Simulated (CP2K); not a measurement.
## Inner-shell spectrum of trifluorosilane

Where do the core excitations of trifluorosilane lie (Si L₂,₃ and F K edges), and which settings decide that?

Main program and level: CP2K 2026.2; linear-response TDDFT with core-valence separation, all-electron GAPW.

Most raw output is cut from this account.

## Step 1: The structure

Bond lengths: F1–Si2 1.602 Å, Si2–F3 1.602 Å, Si2–F4 1.602 Å, Si2–H5 1.485 Å. Angles: F1–Si2–F3 109.2°, F1–Si2–F4 109.2°, F1–Si2–H5 109.7°, F3–Si2–F4 109.2°, F3–Si2–H5 109.7°, F4–Si2–H5 109.7°.

## Step 2: Relaxing the start structure

The start structure is a rough guess, built from the bonding pattern.

run.inp reads:

```
&GLOBAL
  PROJECT mol
  RUN_TYPE GEO_OPT
  PRINT_LEVEL LOW
  PREFERRED_DIAG_LIBRARY SCALAPACK
&END GLOBAL
&MOTION
  &GEO_OPT
    OPTIMIZER BFGS
    MAX_ITER 60
    MAX_FORCE 6.0E-4
    MAX_DR 6.0E-3
    RMS_DR 3.0E-3
  &END GEO_OPT
&END MOTION
&FORCE_EVAL
  &DFT
    BASIS_SET_FILE_NAME BASIS_MOLOPT_UZH
    POTENTIAL_FILE_NAME POTENTIAL_UZH
    CHARGE 0
    &MGRID
      CUTOFF 320
      REL_CUTOFF 40
    &END MGRID
    &SCF
      EPS_SCF 1.0E-6
      MAX_SCF 60
    &END SCF
    &XC
      &XC_FUNCTIONAL PBE
      &END XC_FUNCTIONAL
    &END XC
  &END DFT
  &SUBSYS
    &CELL
      ABC 10 10 10
      PERIODIC XYZ
    &END CELL
    &TOPOLOGY
      &CENTER_COORDINATES
      &END CENTER_COORDINATES
    &END TOPOLOGY
    &COORD
      F    -0.679100    1.371300   -0.444300
      Si    0.003700    0.000400    0.026900
      F    -0.947900   -1.226600   -0.368600
      F     1.415800   -0.167300   -0.711700
      H     0.207500    0.022100    1.497700
    &END COORD
    &KIND F
      BASIS_SET TZV2P-MOLOPT-PBE-GTH-q7
      POTENTIAL GTH-PBE-q7
    &END KIND
    &KIND Si
      BASIS_SET TZV2P-MOLOPT-PBE-GTH-q4
      POTENTIAL GTH-PBE-q4
    &END KIND
    &KIND H
      BASIS_SET TZV2P-MOLOPT-PBE-GTH-q1
      POTENTIAL GTH-PBE-q1
    &END KIND
  &END SUBSYS
&END FORCE_EVAL
```

Command:

```sh
OMP_NUM_THREADS=2 cp2k.psmp -i run.inp -o run.out
```

It took 86 s on 2 threads of Arm Neoverse V1, shared host; peak memory 0.59 GiB.

The optimisation converged. Bond lengths (Å): F1–Si2 1.583, Si2–F3 1.581, Si2–F4 1.583, Si–H 1.467.

## Step 3: Si L₂,₃ edge, PBEh(45%), aug-pc-2

One atom of each bonding pattern is excited: Si2 (bonded to 3 F and H).

run.inp reads:

```
&GLOBAL
  PROJECT mol
  RUN_TYPE ENERGY
  PRINT_LEVEL LOW
  PREFERRED_DIAG_LIBRARY SCALAPACK
&END GLOBAL
&FORCE_EVAL
  &DFT
    BASIS_SET_FILE_NAME EMSL_BASIS_SETS
    POTENTIAL_FILE_NAME POTENTIAL
    AUTO_BASIS RI_XAS MEDIUM
    CHARGE 0
    &MGRID
      CUTOFF 300
      REL_CUTOFF 50
      NGRIDS 5
    &END MGRID
    &QS
      METHOD GAPW
    &END QS
    &POISSON
      PERIODIC NONE
      PSOLVER WAVELET
    &END POISSON
    &SCF
      SCF_GUESS ATOMIC
      EPS_SCF 1.0E-07
      MAX_SCF 60
    &END SCF
    &RELATIVISTIC
      METHOD ZORA
      ZORA_TYPE MP
      TRANSFORMATION ATOM
    &END RELATIVISTIC
    &XC
      &XC_FUNCTIONAL
        &HYB_GGA_XC_PBEH
          _BETA 0.45
        &END HYB_GGA_XC_PBEH
      &END XC_FUNCTIONAL
      &HF
        FRACTION 0.45
        &MEMORY
          MAX_MEMORY 3600
        &END MEMORY
      &END HF
    &END XC
    &XAS_TDP
      &DONOR_STATES
        DEFINE_EXCITED BY_INDEX
        ATOM_LIST 2
        STATE_TYPES 2p
        N_SEARCH 8
        LOCALIZE
      &END DONOR_STATES
      TAMM_DANCOFF T
      N_EXCITED 16
      EXCITATIONS RCS_SINGLET
      EXCITATIONS RCS_TRIPLET
      SOC
      GRID Si 150 200
      &KERNEL
        RI_REGION 3
        &XC_FUNCTIONAL
          &HYB_GGA_XC_PBEH
            _BETA 0.45
          &END HYB_GGA_XC_PBEH
        &END XC_FUNCTIONAL
        &EXACT_EXCHANGE
          FRACTION 0.45
        &END EXACT_EXCHANGE
      &END KERNEL
    &END XAS_TDP
    &LOCALIZE
    &END LOCALIZE
  &END DFT
  &SUBSYS
    &CELL
      ABC 11 11 11
      PERIODIC NONE
    &END CELL
    &TOPOLOGY
      &CENTER_COORDINATES
      &END CENTER_COORDINATES
    &END TOPOLOGY
    &COORD
      F    -0.689438    1.346856   -0.421942
      Si    0.008347    0.002844    0.039215
      F    -0.938214   -1.196507   -0.366688
      F     1.376701   -0.174596   -0.737476
      H     0.242604    0.021402    1.486892
    &END COORD
    &KIND F
      BASIS_SET aug-pc-2
      POTENTIAL ALL
    &END KIND
    &KIND Si
      BASIS_SET aug-pc-2
      POTENTIAL ALL
    &END KIND
    &KIND H
      BASIS_SET aug-pc-2
      POTENTIAL ALL
    &END KIND
  &END SUBSYS
&END FORCE_EVAL
```

The job ended after 65 s (2 threads; peak memory 2.5 GiB).

211 basis functions. The leading line of an atom is its first one with 35 % of the strongest within 2.5 eV of its lowest line over the strength cut. The first lines with a strength over 0.0003, states within 0.01 eV together:

```csv
atom,energy (eV),states,"strength, one atom"
Si2 (bonded to 3 F and H),103.25,3,0.0003
,103.47,1,0.0007
,103.51,1,0.0008
,103.52,1,0.0013
,103.56,1,0.0041
,103.58,2,0.0011
,103.62,1,0.0043
```

Broadened with Gaussians of full width 0.5 eV, alike atoms added (oscillator strength per eV; rows of zeros left out):

```csv
E (eV),sum
103.00,0.001
103.25,0.009
103.50,0.035
103.75,0.065
104.00,0.066
104.25,0.071
104.50,0.068
104.75,0.031
105.00,0.016
105.25,0.010
105.50,0.009
105.75,0.006
106.00,0.015
106.25,0.022
106.50,0.016
106.75,0.015
107.00,0.016
107.25,0.021
107.50,0.014
107.75,0.010
108.00,0.011
108.25,0.013
108.50,0.018
108.75,0.015
109.00,0.013
```

## Step 4: GW2X correction, Si L₂,₃ edge

Changed: GW2X switched on. The orbitals of the earlier run with this functional and basis are copied in, so most of the SCF is skipped.

run.inp, as its differences from that of step 3:

```diff
@@ -25,3 +25,3 @@
     &SCF
-      SCF_GUESS ATOMIC
+      SCF_GUESS RESTART
       EPS_SCF 1.0E-07
@@ -72,2 +72,4 @@
       &END KERNEL
+      &GW2X
+      &END GW2X
     &END XAS_TDP
```

The job ended after 39 s (2 threads; peak memory 2.8 GiB).

The closing ENERGY line (-589.397 Ha) differs from the SCF total energy (-590.819 Ha); it is printed after the GW2X step and isn't used here.

The lowest line over the strength cut lies at 107.07 eV, against 103.25 eV (PBEh(45%), aug-pc-2).

Core ionisation energies at this level: Si2 110.20/110.27/110.85 eV; the 2p½ level lies 0.61 eV above the 2p3/2 pair.

## Step 5: F K edge, PBEh(45%), aug-pc-2

One atom of each bonding pattern is excited: F1 (bonded to Si), counted 3 times.

run.inp, as its differences from that of step 4:

```diff
@@ -25,3 +25,3 @@
     &SCF
-      SCF_GUESS RESTART
+      SCF_GUESS ATOMIC
       EPS_SCF 1.0E-07
@@ -29,7 +29,2 @@
     &END SCF
-    &RELATIVISTIC
-      METHOD ZORA
-      ZORA_TYPE MP
-      TRANSFORMATION ATOM
-    &END RELATIVISTIC
     &XC
@@ -50,4 +45,4 @@
         DEFINE_EXCITED BY_INDEX
-        ATOM_LIST 2
-        STATE_TYPES 2p
+        ATOM_LIST 1
+        STATE_TYPES 1s
         N_SEARCH 8
@@ -56,7 +51,4 @@
       TAMM_DANCOFF T
-      N_EXCITED 16
-      EXCITATIONS RCS_SINGLET
-      EXCITATIONS RCS_TRIPLET
-      SOC
-      GRID Si 150 200
+      N_EXCITED 30
+      GRID F 150 200
       &KERNEL
@@ -72,4 +64,2 @@
       &END KERNEL
-      &GW2X
-      &END GW2X
     &END XAS_TDP
```

Run time: 61 s. Hardware: 2 threads; peak memory 2.5 GiB; 1.8 min of CPU time.

211 basis functions. The leading line of an atom is its first one with 35 % of the strongest within 2.5 eV of its lowest line over the strength cut. The first lines with a strength over 0.0015, states within 0.01 eV together:

```csv
atom,energy (eV),states,"strength, one atom"
"F1 (bonded to Si), 3 alike",682.97,1,0.0083
,683.53,1,0.0105
,683.95,1,0.0098
,684.41,1,0.0061
,685.13,1,0.0038
,686.03,1,0.0067
,686.43,1,0.0026
```

On this uncorrected scale the thresholds (GW2X ionisation energy less its shift, from the run below) lie at F1 685.7 eV; lines above them are discretised continuum.

Broadened with Gaussians of full width 0.5 eV, alike atoms added (oscillator strength per eV; rows of zeros left out):

```csv
E (eV),sum
682.50,0.004
682.75,0.027
683.00,0.049
683.25,0.045
683.50,0.066
683.75,0.070
684.00,0.064
684.25,0.046
684.50,0.034
684.75,0.014
685.00,0.019
685.25,0.022
685.50,0.017
685.75,0.026
686.00,0.043
686.25,0.045
686.50,0.041
686.75,0.020
687.00,0.006
687.25,0.003
687.50,0.010
687.75,0.022
688.00,0.017
688.25,0.008
688.50,0.012
688.75,0.024
689.00,0.022
689.25,0.015
689.50,0.006
689.75,0.001
690.25,0.004
690.50,0.015
690.75,0.019
691.00,0.024
691.25,0.023
691.50,0.020
691.75,0.013
692.00,0.005
```

## Step 6: GW2X correction, F K edge

Changed: GW2X switched on. The orbitals of the earlier run with this functional and basis are copied in, so most of the SCF is skipped.

run.inp, as its differences from that of step 5:

```diff
@@ -25,3 +25,3 @@
     &SCF
-      SCF_GUESS ATOMIC
+      SCF_GUESS RESTART
       EPS_SCF 1.0E-07
@@ -64,2 +64,4 @@
       &END KERNEL
+      &GW2X
+      &END GW2X
     &END XAS_TDP
```

It took 34 s on 2 threads; peak memory 2.7 GiB.

The closing ENERGY line (-588.182 Ha) differs from the SCF total energy (-589.602 Ha); it is printed after the GW2X step and isn't used here.

Against PBEh(45%) in aug-pc-2, the leading line moves by +5.53 eV, to 688.50 eV.

```csv
atom,GW2X shift (eV),core ionisation energy (eV),leading line (eV),term value (eV)
F1,5.53,691.27,688.50,2.77
```

## Step 7: Another functional, Si L₂,₃ edge

Changed: functional from PBEh(45%) to PBE0.

run.inp, as its differences from that of step 3:

```diff
@@ -37,3 +37,2 @@
         &HYB_GGA_XC_PBEH
-          _BETA 0.45
         &END HYB_GGA_XC_PBEH
@@ -41,3 +40,3 @@
       &HF
-        FRACTION 0.45
+        FRACTION 0.25
         &MEMORY
@@ -65,3 +64,2 @@
           &HYB_GGA_XC_PBEH
-            _BETA 0.45
           &END HYB_GGA_XC_PBEH
@@ -69,3 +67,3 @@
         &EXACT_EXCHANGE
-          FRACTION 0.45
+          FRACTION 0.25
         &END EXACT_EXCHANGE
```

Elapsed: 65 s, on 2 threads; peak memory 2.5 GiB; 2 min of CPU time.

The lowest line over the strength cut lies at 100.37 eV, against 103.25 eV (PBEh(45%), aug-pc-2).

## Step 8: Another functional, F K edge

Changed: functional from PBEh(45%) to BHandHLYP.

run.inp, as its differences from that of step 5:

```diff
@@ -31,8 +31,7 @@
       &XC_FUNCTIONAL
-        &HYB_GGA_XC_PBEH
-          _BETA 0.45
-        &END HYB_GGA_XC_PBEH
+        &HYB_GGA_XC_BHANDHLYP
+        &END HYB_GGA_XC_BHANDHLYP
       &END XC_FUNCTIONAL
       &HF
-        FRACTION 0.45
+        FRACTION 0.5
         &MEMORY
@@ -56,8 +55,7 @@
         &XC_FUNCTIONAL
-          &HYB_GGA_XC_PBEH
-            _BETA 0.45
-          &END HYB_GGA_XC_PBEH
+          &HYB_GGA_XC_BHANDHLYP
+          &END HYB_GGA_XC_BHANDHLYP
         &END XC_FUNCTIONAL
         &EXACT_EXCHANGE
-          FRACTION 0.45
+          FRACTION 0.5
         &END EXACT_EXCHANGE
```

Run time: 58 s. Hardware: 2 threads; peak memory 2.5 GiB; 1.8 min of CPU time.

Against PBEh(45%) in aug-pc-2, the leading line moves by +2.99 eV, to 685.96 eV; the strength of F1's goes from 0.0083 to 0.0078. The next line of F1 over the strength cut lies 0.64 eV higher, against 0.56.

## Step 9: Another basis, Si L₂,₃ edge

Changed: basis from aug-pc-2 to aug-pc-1.

run.inp, as its differences from that of step 3:

```diff
@@ -93,3 +93,3 @@
     &KIND F
-      BASIS_SET aug-pc-2
+      BASIS_SET aug-pc-1
       POTENTIAL ALL
@@ -97,3 +97,3 @@
     &KIND Si
-      BASIS_SET aug-pc-2
+      BASIS_SET aug-pc-1
       POTENTIAL ALL
@@ -101,3 +101,3 @@
     &KIND H
-      BASIS_SET aug-pc-2
+      BASIS_SET aug-pc-1
       POTENTIAL ALL
```

Elapsed: 26 s, on 2 threads; peak memory 1.2 GiB.

The lowest line over the strength cut lies at 104.23 eV, against 103.25 eV (PBEh(45%), aug-pc-2).

```csv
atom,energy (eV),states,"strength, one atom"
Si2 (bonded to 3 F and H),104.23,1,0.0006
,104.25,1,0.0009
,104.28,1,0.0008
,104.33,1,0.0032
```

## Step 10: Another basis, F K edge

Changed: basis from aug-pc-2 to pc-2.

run.inp, as its differences from that of step 5:

```diff
@@ -85,3 +85,3 @@
     &KIND F
-      BASIS_SET aug-pc-2
+      BASIS_SET pc-2
       POTENTIAL ALL
@@ -89,3 +89,3 @@
     &KIND Si
-      BASIS_SET aug-pc-2
+      BASIS_SET pc-2
       POTENTIAL ALL
@@ -93,3 +93,3 @@
     &KIND H
-      BASIS_SET aug-pc-2
+      BASIS_SET pc-2
       POTENTIAL ALL
```

Elapsed: 29 s, on 2 threads; peak memory 1.3 GiB.

Against PBEh(45%) in aug-pc-2, the leading line moves by +0.20 eV, to 683.17 eV; the strength of F1's goes from 0.0083 to 0.0117. The next line of F1 over the strength cut lies 0.70 eV higher, against 0.56.

```csv
atom,energy (eV),states,"strength, one atom"
"F1 (bonded to Si), 3 alike",683.17,1,0.0117
,683.87,1,0.0117
,684.42,1,0.0113
,685.58,1,0.0059
```

## Step 11: Another basis, Si L₂,₃ edge

Changed: basis from aug-pc-2 to pc-2.

run.inp, as its differences from that of step 3:

```diff
@@ -93,3 +93,3 @@
     &KIND F
-      BASIS_SET aug-pc-2
+      BASIS_SET pc-2
       POTENTIAL ALL
@@ -97,3 +97,3 @@
     &KIND Si
-      BASIS_SET aug-pc-2
+      BASIS_SET pc-2
       POTENTIAL ALL
@@ -101,3 +101,3 @@
     &KIND H
-      BASIS_SET aug-pc-2
+      BASIS_SET pc-2
       POTENTIAL ALL
```

Elapsed: 33 s, on 2 threads; peak memory 1.3 GiB; 56 s of CPU time.

The lowest line over the strength cut lies at 103.74 eV, against 103.25 eV (PBEh(45%), aug-pc-2).

```csv
atom,energy (eV),states,"strength, one atom"
Si2 (bonded to 3 F and H),103.74,1,0.0017
,103.79,1,0.0009
,103.81,2,0.0043
,103.86,1,0.0006
```

## Step 12: The Si L₂,₃ edge level by level

```csv
level,exact exchange (%),Si2 (eV)
PBE0,25,100.6
PBEh(45%),45,103.8
PBEh(45%) + GW2X,45,107.5
```

First maxima of the broadened partial spectra.

## Step 13: The F K edge level by level

```csv
level,exact exchange (%),F1 (eV)
PBEh(45%),45,682.97
BHandHLYP,50,685.96
PBEh(45%) + GW2X,45,688.50
```

Leading lines.

## Step 14: Results

```
F 1s ionisation energy, PBEh(45%) + GW2X      : F1 691.27 eV
Si L₂,₃ edge, leading lines, PBEh(45%) + GW2X : Si2 107.45 eV
F K edge, leading lines, PBEh(45%) + GW2X     : F1 688.50 eV
```

At the F K edge the leading line of F1 moves from 683.0 eV (PBEh(45%)) to 686.0 eV (BHandHLYP); with GW2X it lies at 688.5 eV (PBEh(45%)). Lines are vertical, at one geometry, with no vibrational structure. GW2X ionisation energies and lines can be off by 1 to 2 eV either way, and a good line position may hide errors that cancel. Rydberg lines, and the discretised continuum above threshold, depend on the basis and the box.

[Logs are printed without paths, hosts, clocks, repeated set-up lines and the standing remarks that a program may print on its own settings, such as how far it seeks lower states.]

[Hosts, paths, dates, database ids (printed as entryN), source tags and the programs' standing remarks are cut or masked in the printed files.]
